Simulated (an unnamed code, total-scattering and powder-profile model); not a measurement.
## Cell from a noisy scan: TiGeBi

Simulated profile: kinematic lines, pseudo-Voigt shape with a Gaussian part from the instrument and a Lorentzian part 0.9λ/(D cos θ) + 4ε tan θ from the sample; no absorption or asymmetry.

Set-up: Cu Kα1+Kα2 X-rays, λ = 1.5406 Å (Kα1); 10° to 80° in steps of 0.013°; instrument width H² = U tan²θ + V tan θ + W with U = 0.0176, V = -0.00175, W = 0.0087 deg²; strongest peak 30000 counts, Poisson noise, background 5 % of it at low angle. The phase is pure TiGeBi. A made-up structure: cell and coordinates come from a PBEsol relaxation of a made-up starting structure. Peaks picked from the smoothed scan:

```csv
2θ (°),height,FWHM (°)
10.703,39.6,0.155
21.489,1.9,0.194
25.987,37.7,0.190
32.143,100.0,0.215
32.485,28.1,0.098
33.635,30.9,0.209
35.393,77.4,0.221
40.549,40.7,0.263
43.800,1.5,0.257
47.470,2.3,0.218
48.291,29.3,0.272
49.612,2.8,0.269
55.647,11.0,0.284
56.324,17.8,0.304
59.184,25.1,0.436
61.185,7.2,0.318
64.838,13.1,0.354
66.541,1.7,0.348
67.199,1.6,0.287
70.681,6.4,0.386
71.696,0.8,0.230
73.105,4.1,0.371
76.655,6.3,0.423
78.012,1.5,0.434
79.941,6.1,0.053
```

Picked widths are read at half the prominence, so those of peaks with close neighbours or at the end of the range are artefacts. Each line has a Kα2 partner, which isn't picked apart here.

**Task.** Index the well-separated peaks and refine the cell.

On tetragonal axes (1/d² = (h² + k²)/a² + l²/c²) the peaks free of neighbours at other d are 10.703° = 001, 25.987° = 101, 33.635° = 110, 35.393° = 111, 47.470° = 113, 48.291° = 200, 49.612° = 201, 56.324° = 114, 61.185° = 105, 64.838° = 213, 70.681° = 220, 73.105° = 106, 78.012° = 116. Least squares on the picked positions gives a = 3.7660 Å, c = 8.2646 Å, r.m.s. 0.0133° in 2θ. The other picked peaks are weak, overlap or lie at the end of the range, and are left out of the fit. Where Kα1 and Kα2 aren't resolved the maximum lies above the Kα1 position, which biases the cell low.

The simulation used a = 3.7671 Å, c = 8.2646 Å in P4/nmm, with crystallites of 100 nm and microstrain 0.0005; 32 lines above 0.2 % of the strongest lie in the range and 25 maxima were picked. The fitted edges miss the true ones by up to 0.0011 Å.

In the true structure no condition holds for general hkl: the lattice is primitive. Further conditions: hk0: h+k=2n (conditions on zones mark glide planes, those on rows screw axes). Absences alone leave P4/n and P4/nmm; intensities must choose among them.

Cost of the run (unnamed code, cell relaxation, PBEsol, TiGeBi, 6 atoms, k-mesh 7×7×3, cutoff 420 eV): 20 s of wall time on 4 threads of Arm Neoverse N1, shared host.

[Logs are printed without paths, hosts, clocks, repeated set-up lines and the standing remarks that a program may print on its own settings, such as how far it seeks lower states.]

[A formula made up here can match a known compound.]
